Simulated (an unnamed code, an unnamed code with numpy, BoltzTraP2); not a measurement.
# Sc2AsP (invented, CuAu-ordered zincblende type): polar coupling, polarons and model mobilities, part 2 of 2

Wanted: Fröhlich constants, polaron energies and a first estimate of mobilities in Sc2AsP (invented, CuAu-ordered zincblende type). The cell was relaxed beforehand at this level; its volume lies 26.8 % under that of the starting entry.

unnamed code; DFT PBEsol, scalar-relativistic, plane waves, PAW.

So far, mean eps_0 (ions relaxed, fixed cell): step 5 (zone-centre phonons and dielectric response) 13.1.

## Step 6: Models fed with these numbers (continued)

Parabolic valleys; elastic rates added, polar scattering with in-scattering (Rode's ladder). Electrons at 300 K, model:

```
n = N_ionised (cm^-3)  mobility (cm²/Vs)  |S| (uV/K)  conductivity (S/cm)  power factor (uW/cm K²)
              1.00e15               11.7        1152              0.00187                  0.00248
              1.00e16               11.6         954               0.0186                   0.0169
              1.00e17               11.4         757                0.182                    0.105
              1.00e18               10.4         565                 1.67                    0.533
              1.00e19               8.25         382                 13.2                     1.93
              1.00e20               6.41         202                  103                     4.18
```

Parabolic valleys; elastic rates added, polar scattering with in-scattering (Rode's ladder). Holes at 300 K, model:

```
n = N_ionised (cm^-3)  mobility (cm²/Vs)  |S| (uV/K)  conductivity (S/cm)  power factor (uW/cm K²)
              1.00e15               3.07        1312              4.92e-4                  8.48e-4
              1.00e16               3.07        1114              0.00492                   0.0061
              1.00e17               3.05         916               0.0488                    0.041
              1.00e18               2.94         721                0.471                    0.245
              1.00e19               2.62         532                  4.2                     1.19
              1.00e20               2.24         341                 35.9                     4.18
```

Isotropic Froehlich model, one effective LO mode; binding, v, w, mass and radius near 0 K, while the mobility takes v and w at 300 K. Polarons, by row:

| carrier | Froehlich alpha | alpha hw (meV) | Feynman binding energy (meV) | v | w | model mass v²/w² (band masses) | radius (Å) | Hellwarth mobility at 300 K (cm²/Vs) |
| --- | --- | --- | --- | --- | --- | --- | --- | --- |
| electron | 1.05 | 45.8 | 46.6 | 3.06 | 2.81 | 1.19 | 15.2 | 13 |
| hole | 1.54 | 67.4 | 69.2 | 3.13 | 2.74 | 1.31 | 8.42 | 5.62 |

300 K, model. The mobility by carriers; values in cm²/Vs:

| carriers (cm^-3) | electron, mobility | hole, mobility |
| --- | --- | --- |
| 1.0e15 | 11.7 | 3.07 |
| 1.0e16 | 11.6 | 3.07 |
| 1.0e17 | 11.4 | 3.05 |
| 1.0e18 | 10.4 | 2.94 |
| 1.0e19 | 8.25 | 2.62 |
| 1.0e20 | 6.41 | 2.24 |

Models at n = N_ionised = 1e16 cm^-3; no intervalley or optical deformation scattering. The electron mobility by temperature; values in cm²/Vs:

```csv
temperature (K),Hellwarth polaron,acoustic,polar optical,impurity,total
100,183,132,1020,5080,103
150,46.7,71.9,168,8410,45.9
200,24.4,46.7,63.5,12100,25.1
300,13,25.4,22.8,20300,11.6
400,9.47,16.5,13.8,29500,7.35
500,7.78,11.8,10.3,39500,5.37
700,6.1,7.13,7.56,61600,3.5
```

Models at n = N_ionised = 1e16 cm^-3; no intervalley or optical deformation scattering. The hole mobility by temperature; values in cm²/Vs:

```
temperature (K)  Hellwarth polaron  acoustic  polar optical  impurity  total
            100               79.1        23            492      4800   20.8
            150               20.1      12.5           81.3      8020   10.3
            200               10.5      8.12           30.7     11600   6.11
            300               5.62      4.42             11     19600   3.07
            400               4.13      2.87           6.65     28700   1.97
            500               3.42      2.05           4.99     38500   1.42
            700               2.71      1.24           3.65     60200  0.894
```

Formulas: α = (e²/4πε₀ħ)(1/ε∞ − 1/ε₀)√(m/2ħω) with the density-of-states mass of one valley; Feynman's variational v and w at temperature (Ōsaka), with Hellwarth's mobility on the conductivity mass; acoustic rate ∝ D² kT g(E)/C; Brooks–Herring impurities; elastic rates added at each energy, and the polar term solved with its in-scattering on Rode's ladder of energies E ± ħω; hydrogenic level 13.6 eV · m/ε₀² on the conductivity mass. The relaxation-time rows were computed again from the same inputs, since a first pass had left out the in-scattering and read low.

The models took:

| Quantity | Value |
| --- | --- |
| masses from | DFT PBEsol, scalar-relativistic, plane waves, PAW  |
| coupling from | DFT PBEsol, scalar-relativistic, plane waves, PAW  |
| ε∞ | 8.673  |
| ε static | 13.11  |
| LO energy | 43.7 meV, effective (Hellwarth-Biaggio B) |
| longitudinal modulus | 71.5 GPa |
| potential reference | deepest semicore band  |
| electron DOS mass | 2.32 m_e, one valley and band |
| electron conductivity mass | 2.29 m_e |
| electron valleys or bands | 1  |
| electron deformation potential | 4.61 eV (0.5 at least) |
| hole DOS mass | 5.03 m_e, one valley and band |
| hole conductivity mass | 3.23 m_e |
| hole valleys or bands | 2  |
| hole deformation potential | 5.21 eV (0.5 at least) |

## Step 7: Outcome

```
electron polaron                           : α = 1.05, binding 46.6 meV, Hellwarth mobility (polar modes) 13 cm²/Vs at 300 K
hole polaron                               : α = 1.54, binding 69.2 meV, Hellwarth mobility (polar modes) 5.62 cm²/Vs at 300 K
electron mobility, model, 300 K, 1e17 cm⁻³ : 11.4 cm²/Vs
hole mobility, model, 300 K, 1e17 cm⁻³     : 3.05 cm²/Vs
Fröhlich estimate of the gap shift         : -113.2 meV, zero-point, weak-coupling estimate
```

In words: The relaxation-time mobilities include in-scattering, computed again from the inputs after a first pass without it. Both carriers couple with intermediate strength, and form large polarons of raised mass. The continuum model cannot tell whether a carrier traps itself on a few atoms, as holes do in many halides and oxides. Two models stand side by side: the polaron model dresses the carrier and counts polar modes alone, while the relaxation-time model keeps the bare mass and adds acoustic and impurity scattering, so their mobilities need not agree. Hellwarth's formula also reads low where kT is well under the phonon energy, by about 3kT/2ħω. For electrons at 300 K and 1e16 cm⁻³ the polar optical scattering limits the model's mobility. For holes at 300 K and 1e16 cm⁻³ the acoustic scattering limits the model's mobility. The pressure coefficient in the table follows from the strain along each axis, since pressure strains this cell unevenly. These are closed-form models on parabolic, isotropic bands, good for trends. They leave out intervalley, optical deformation and piezoelectric scattering, so where polar coupling is weak the mobilities can be several times too high, for holes up to ten times. Semilocal functionals usually give gaps that are too small, and light masses that are too light along with them. Spin–orbit coupling is left out, which can shift and split bands of the heavier elements. The structure was built on a prototype and is not known to exist; its stability against other structures was not tested. Below cubic symmetry pressure strains the axes unequally, so the pressure coefficient is built from the potentials along the axes and differs from −a/B.

Wall times in the study that this comes from, which may hold more runs than are used here (unnamed code, PBEsol, Sc2AsP, 4 atoms, k-mesh 6×6×6, cutoff 420 eV), all on 2 threads of Intel Xeon 6975P-C (Granite Rapids), shared host:

| run | wall time |
| --- | --- |
| cell relaxation | 14 s |
| SCF and states at listed k-points, from a saved state | 12 s |
| DFPT phonons | 96 s |

[Launcher and loader lines and one remark on files are left out of these logs.]

[Logs are printed without paths, hosts, clocks, repeated set-up lines and the standing remarks that a program may print on its own settings, such as how far it seeks lower states.]

[Hosts, paths, dates, database ids (printed as entryN), source tags and the programs' standing remarks are cut or masked in the printed files.]
